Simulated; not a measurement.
# (10,0) carbon nanotube bundle (120 atoms): cost and accuracy of settings, part 3 of 3

Aim: see how far forces, energy and pressure of (10,0) carbon nanotube bundle (120 atoms) move when the settings change, and what each change costs. A setting counts as converged where the r.m.s. difference of forces stays under 1 % of the r.m.s. force.

Kohn-Sham DFT, PBE+D3(BJ), PAW (set soft_2), plane waves.

So far. Step 8 (Cutoff 600 eV): Forces differ from the reference by 0.17 meV/Å r.m.s., 0.13 % of their size, well within a tolerance of 1 %; the energy by -3.1 meV/atom. Step 9 (A changed input): The change made on purpose: support_functions.accuracy = "low", scf.mixing.beta = 1.0, scf.mixing.ndim = 1 and scf.mixing.preconditioner = "none".

## (11) The reference in detail

With the settings judged, the reference run is read for its physics.

Length of the force by element:

```
element  coordination  atoms  mean length of the force (eV/Å)  spread  least   most
      C           all    120                            0.241  0.0044  0.235  0.247
```

The mean of these charges, 0.040 e, is only the charge that the projection spills.

Löwdin charges by element (they lack the spilled electrons, 0.040 e an atom on average):

```
element  coordination  atoms  mean charge (e)  spread   least    most
      C           all    120           0.0401  6.0e-4  0.0394  0.0412
```

States in the cell by windows of 1 eV, zero at the Fermi level; the larger projections on atomic orbitals stand beside the total:

```
from (eV)  to (eV)  total   C p  C s
      -10       -9   37.6  29.2  8.1
       -9       -8   21.8  19.5  1.9
       -8       -7   51.4  47.3  3.4
       -7       -6   37.7  36.7  0.7
       -6       -5   40.6  38.4  1.9
       -5       -4   40.1  39.3  0.6
       -4       -3   27.0  26.7  0.2
       -3       -2   26.8  26.6  0.1
       -2       -1    8.7   8.7  0.0
       -1        0    6.0   6.0  0.0
        0        1   12.4  11.9  0.3
        1        2   15.1  14.4  0.1
        2        3   13.1  12.0  0.0
        3        4   37.4  30.0  1.5
        4        5   10.5   2.7  0.0
```

The curve was stored every 0.100 eV, coarse against its broadening of 0.08 eV, so these counts are rough.

Between -21 and -10 eV lie 182 more states.

The levels nearest the highest filled one (over half full), pooled over k-points and spins:

```
level less the highest filled one (eV)  occupation
                                -0.479           2
                                -0.427           2
                                -0.415           2
                                -0.287        2.00
                                -0.281        2.00
                                     0        1.71
                                 0.227        0.12
                                 0.278       0.045
                                 0.395       0.004
                                 0.514           0
                                 0.540           0
                                 0.560           0
```

Electrostatic potential energy in the ca plane at fractional y = 0.387, with atoms of C within 0.2 Å of it. With pseudopotentials it is smooth inside the atoms' cores, unlike the true potential.

Values in eV, 13 rows by 16 columns, each cell a mean:
```
 -2  -6   6   5  -7  -1  -8   4   6  -2  -5  -6  -1   6   3  -8
  8   8   8   8   8   8   7   8   8   8   8   8   8   8   8   7
  9   9   9   9   9   9   9   9   9   9   9   9   9   9   9   9
  9   9   9   9   9   9   9   9   9   9   9   9   9   9   9   9
  9   9   9   9   9   9   9   9   9   9   9   9   9   9   9   9
  9   9   9   9   9   9   9   9   9   9   9   9   9   9   9   9
  7   6   8   8   6   7   6   7   8   7   6   6   7   8   7   6
 -4  -9   4   4 -11  -3 -12   2   5  -5  -8  -9  -3   5   1 -12
  1 -24 -26 -29 -20   1 -12 -35 -20 -31  -2  -3 -34 -18 -36  -8
 -3 -27 -22 -25 -24  -3 -18 -31 -16 -31  -7  -9 -33 -15 -33 -15
-25 -39   0  -2 -43 -23 -46  -8   2 -29 -34 -38 -23   2 -12 -46
  1 -30 -33 -38 -24   2 -14 -44 -26 -39  -1  -3 -42 -24 -46  -9
 -1 -17 -13 -16 -15  -1 -11 -20  -9 -20  -4  -5 -21  -8 -21  -9
```
Columns run along c (12.5 Å; values clipped at the 3rd and 97th percentile), rows up along a (11.1 Å). Atoms in or near the plane, at fractional coordinates: C at (0.12, 0.30), C at (0.07, 0.20), C at (0.23, 0.30), C at (0.12, 0.08), C at (0.29, 0.20), C at (0.23, 0.08), C at (0.45, 0.30), C at (0.40, 0.20), C at (0.57, 0.30), C at (0.45, 0.08), C at (0.62, 0.20), C at (0.57, 0.08), C at (0.79, 0.30), C at (0.73, 0.20) and more.

Valence density in the ca plane at fractional y = 0.387, with atoms of C within 0.2 Å of it. It is the smooth field of the valence electrons, not physical close to the nuclei.

Ten even steps from '0' (0.0 e/Å³) to '9' (2.0 e/Å³), each cell a mean:
```
34432000244434431001344334421001344
11211000112111210000112112110000121
00000000000000000000000000000000000
00000000000000000000000000000000000
00000000000000000000000000000000000
00000000000000000000000000000000000
00000000000000000000000000000000000
00000000000000000000000000000000000
00000000000000000000000000000000000
00000000000000000000000000000000000
00000000000000000000000000000000000
00000000000000000000000000000000000
11110000011111110000111111100000111
33331000133333321001233333320001233
34553112465434652112465345642113564
12588656884213687556873224786557863
01489999983112599999972113799999952
23698656895223797657984224897568963
67885212598777974113798778963114897
88984112588888973112698888962114798
34697435896334896445985335985447974
11489999983112599999972113799999952
12488767884112698777973113797678952
33565222565334664223664335653224664
```
Columns run along c (12.5 Å), rows up along a (11.1 Å). Atoms in or near the plane, at fractional coordinates: C at (0.12, 0.30), C at (0.07, 0.20), C at (0.23, 0.30), C at (0.12, 0.08), C at (0.29, 0.20), C at (0.23, 0.08), C at (0.45, 0.30), C at (0.40, 0.20), C at (0.57, 0.30), C at (0.45, 0.08), C at (0.62, 0.20), C at (0.57, 0.08), C at (0.79, 0.30), C at (0.73, 0.20) and more.

Löwdin charges run from +0.04 to +0.04 e, about a mean that is the spilled charge alone. Within 0.4 eV of the Fermi level the largest share is C p (100 % of the projected weight).

## (12) Distances and neighbours

Bonds and neighbours are counted at the geometry of the runs.

Density 1.78 g/cm³, 11.22 Å³ an atom.

Pair distribution function in bins of 0.2 Å:

```
r (Å)  total
 1.30   0.24
 1.50   6.35
 1.70   0.00
 1.90   0.00
 2.10   0.00
 2.30   0.00
 2.50   4.55
 2.70   1.74
 2.90   0.00
 3.10   0.00
 3.30   0.04
 3.50   0.22
 3.70   2.41
 3.90   0.12
 4.10   2.05
 4.30   0.51
 4.50   0.44
 4.70   0.86
 4.90   2.07
 5.10   0.76
 5.30   0.73
 5.50   0.94
 5.70   0.59
 5.90   1.30
 6.10   0.85
 6.30   1.58
 6.50   1.08
 6.70   0.68
```

Bonds by pair of elements; cutoffs follow the first minimum of g(r), held within bounds set by covalent radii, and pairs that aren't listed don't count as bonded:

```
pair A-B  cutoff (Å)  bonds  mean length (Å)  spread (Å)  shortest (Å)  B about A  A about B
     C-C        1.82    180             1.40       0.002           1.4          3          3
```

How many atoms have how many bonded neighbours:

```
element  mean    3
      C     3  120
```

Rings of the network by King's shortest-path rule, up to 12 atoms, one path for each pair of neighbours; H, halogens, alkali and alkaline-earth atoms are left out, and the last column divides by all other atoms, bonded or not:

```
ring size (atoms)  rings  per network atom
                6     60               0.5
```

The first maximum of g(r) stands at about 1.42 Å. With the cutoffs above, all C atoms have 3 bonded neighbours. All rings counted have 6 atoms.

Local excerpt of 13 atoms (numbers count through the whole input) about C7, which bears the longest force; x, y, z are measured from there.

```
atom      x      y      z  distance (Å)  bonds  Löwdin charge (e)      Fx     Fy  Fz (eV/Å)
  C7   0.00   0.00   0.00          0.00      3               0.04   0.061  0.226     -0.080
 C10   0.00   0.00   1.40          1.40      3               0.04   0.061  0.226      0.080
  C4   1.09  -0.56  -0.69          1.41      3               0.04   0.148  0.175      0.083
  C8  -1.21   0.20  -0.69          1.41      3               0.04   0.000  0.229      0.084
 C11  -2.42   0.00   0.00          2.42      3               0.04  -0.061  0.226     -0.080
  C3   1.95  -1.43   0.00          2.42      3               0.04   0.181  0.126     -0.091
 C89   1.09  -0.56  -2.09          2.42      3               0.04   0.148  0.175     -0.083
  C9   1.09  -0.56   2.09          2.42      3               0.04   0.148  0.175     -0.083
 C13  -1.21   0.20   2.09          2.42      3               0.04   0.000  0.229     -0.084
 C93  -1.21   0.20  -2.09          2.42      3               0.04   0.000  0.229     -0.084
 C90   0.00   0.00  -2.78          2.78      3               0.04   0.061  0.226      0.080
 C14  -2.42   0.00   1.40          2.79      3               0.04  -0.061  0.226      0.080
  C6   1.95  -1.43   1.40          2.79      3               0.04   0.181  0.126      0.091
```

The column of bonds counts only the pairs C-C within 1.82 Å; other neighbours, such as metal atoms beside each other in a compound, aren't counted, and periodic images can show an atom twice.

## (13) Summary of results

* free energy per atom: -250.8953 eV/atom
* density: 1.778 g/cm³
* pressure: 11.47 GPa
* r.m.s. force component: 0.1393 eV/Å
* wall time of the 8 DFT runs: 25 min

In words: Tightening the reference moves its forces by 0.13 % with a cutoff of 600 eV and 137 % with the k-mesh 3×3×2, so it isn't converged in k-sampling. Of the other numerical variants, support functions high (0.99 %) stays within 1 % of the reference; Γ point alone (34 %) lies over 1 %. Among the changes of functional, dispersion, potentials or spin set against this reference, functional LDA (no dispersion) moves the forces most, by 96 meV/Å r.m.s. (69 %). At 120 atoms the run with support functions high takes roughly 5.9 times the time of plane waves (whose run also made extra analyses, so the like-for-like ratio is larger), in 16 SCF cycles against 8. Differences between support functions and plane waves include what basis error the plane-wave run still has.

Levels near the Fermi energy are neither full nor empty under the smearing, so no gap is quoted. With the cutoffs above, all C atoms have 3 bonded neighbours.

What to keep in mind: The geometry was minimised with a classical potential and isn't relaxed at this level: its force components are 0.14 eV/Å r.m.s. The stress is far from hydrostatic: its diagonal is 5.9, 6.0, 22.6 GPa, compression counted positive. The pressure of 11 GPa shows the cell to be compressed for this functional.

Measured cost of this study's runs, whether or not they are used above (C, 120 atoms), all on 4 threads of Arm Neoverse V2, shared host:

| run | level | k-mesh | cutoff | wall time |
| --- | --- | --- | --- | --- |
| SCF and DOS | PBE+D3(BJ) | 2×2×1 | 420 eV | 80 s |
| SCF and DOS (altered settings) | PBE+D3(BJ) | 1×1×1 | 420 eV | 18 s |
| SCF and DOS | LDA | 2×2×1 | 420 eV | 70 s |
| SCF and DOS | PBE+D3(BJ) | 3×3×2 | 420 eV | 2.7 min |
| SCF and DOS | PBE+D3(BJ) | 2×2×1 | 1115.7 eV | 4.2 min |
| SCF | PBE+D3(BJ), high-accuracy support functions | 2×2×1 | 420 eV | 7.8 min |
| SCF and DOS | PBE+D3(BJ) | 2×2×1 | 600 eV | 1.8 min |

[Logs are printed without paths, hosts, clocks, repeated set-up lines and the standing remarks that a program may print on its own settings, such as how far it seeks lower states.]

[Hosts, paths, dates, database ids (printed as entryN), source tags and the programs' standing remarks are cut or masked in the printed files.]
